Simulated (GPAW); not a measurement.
Computed results, one entry a study.

## STM contrast on S/Ag(100)

The cell holds 5 atoms: 4 Ag and 1 S. Its edges and angles: a = 2.892 Å, b = 2.892 Å, c = 25.781 Å, α = 90.0°, β = 90.0°, γ = 90.0°. Vacuum lies along c.

```xyz
5
Lattice="2.8921 0.0000 0.0000 0.0000 2.8921 0.0000 0.0000 0.0000 25.7808" Properties=species:S:1:pos:R:3
Ag    1.4460    1.4460    9.0000
Ag    0.0000    0.0000   11.0450
Ag    1.4460    1.4460   13.1689
Ag    0.0000    0.0000   15.3155
S     1.4460    1.4460   17.2034
```

| Item | Value |
| --- | --- |
| method | GPAW, PAW setups; slab in vacuum (and 1 further level or step) |
| program | GPAW 26.7.0 |
| settings of one run | mode pw, cutoff 400 eV, PBE, k mesh (11, 11), fermi-dirac smearing, smearing width 0.1 eV, nbands 160, dipole on, probe 6.8 Å, height 3.5 Å, STM (-2, -1, 1.5) V |
| cost | 2 runs, 53 min in all on 1 thread of Arm Neoverse N1, shared host (the runs of this entry) |
| notes | The images are of Tersoff-Hamann type: an s-wave tip, no tip-sample forces, heights closer than in a microscope. The in-plane lattice was kept as typed, which isn’t the functional’s own and leaves some strain; spin-orbit coupling and temperature are left out. |
| work function, upper and lower face | 5.944 and 4.277 eV |
| dipole along the normal | -0.0771 e Å |
| corrugation at -2 V | 0.220 Å |
| corrugation at -1 V | 0.249 Å |
| corrugation at 1.5 V | 0.244 Å |

The tip height varies by 0.22 to 0.25 Å over the cell, much the same at every bias tried. Negative sample bias images filled states, positive bias empty ones. The two faces differ by 1.7 eV, the step that the slab's dipole makes (e p/(ε0 A) gives 1.7 eV), so the dipole layer is needed.

[Logs are printed without paths, hosts, clocks, repeated set-up lines and the standing remarks that a program may print on its own settings, such as how far it seeks lower states.]

[Hosts, paths, dates, database ids (printed as entryN), source tags and the programs' standing remarks are cut or masked in the printed files.]
